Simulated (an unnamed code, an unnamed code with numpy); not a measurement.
# Calculated records

```xyz
12
Lattice="3.913 0.000 0.000 0.000 3.913 0.000 0.000 0.000 16.553" Properties=species:S:1:pos:R:3 pbc="T T T" subject="Band extrema and thermoelectric coefficients of Zn2SeS ([001] superlattice of 3 + 3 monolayers, cell built by hand)" method="DFT r2SCAN, scalar-relativistic, plane waves, PAW; PAW set soft_1" program="unnamed code and the unnamed code with numpy post-processing" settings_of_one_run="cutoff 500 eV, 6×6×2 k-mesh, fixed occupations, PAW set soft 1" cost="6 runs, 9.7 min in all on 4 threads of Arm Neoverse V1, shared host (the runs of this entry)" notes="The structure was built from a prototype and need not be the compound’s stable phase. Semilocal functionals usually give gaps that are too small, and light masses that are too light along with them. Spin–orbit coupling is left out, which can shift and split bands of the heavier elements. The cell was built by hand with ideal stacking and relaxed free-standing, without a substrate." gap="2.136 eV, direct" valence_band_maximum="Γ" conduction_band_minimum="Γ" electron_masses_m="0.155, 0.155, 0.157" hole_masses_along_100_from_the_top_branch_down_m="4.55, 0.145" hole_masses_along_001_from_the_top_branch_down_m="0.998, 0.998" seebeck_coefficient_at_300_k_p_type_1e19_cm_minus3_x_y_z="397, 397, 308 µV/K"
Zn    1.956    0.000   12.192
Se    1.956    1.956   13.646
Zn    0.000    1.956   15.098
Se    0.000    0.000    0.000
Zn    1.956    0.000    1.455
Se    1.956    1.956    2.907
Zn    0.000    1.956    4.361
S     0.000    0.000    5.667
Zn    1.956    0.000    6.973
S     1.956    1.956    8.276
Zn    0.000    1.956    9.580
S     0.000    0.000   10.886
```

[Launcher and loader lines and one remark on files are left out of these logs.]

[Logs are printed without paths, hosts, clocks, repeated set-up lines and the standing remarks that a program may print on its own settings, such as how far it seeks lower states.]

[Hosts, paths, dates, database ids (printed as entryN), source tags and the programs' standing remarks are cut or masked in the printed files.]
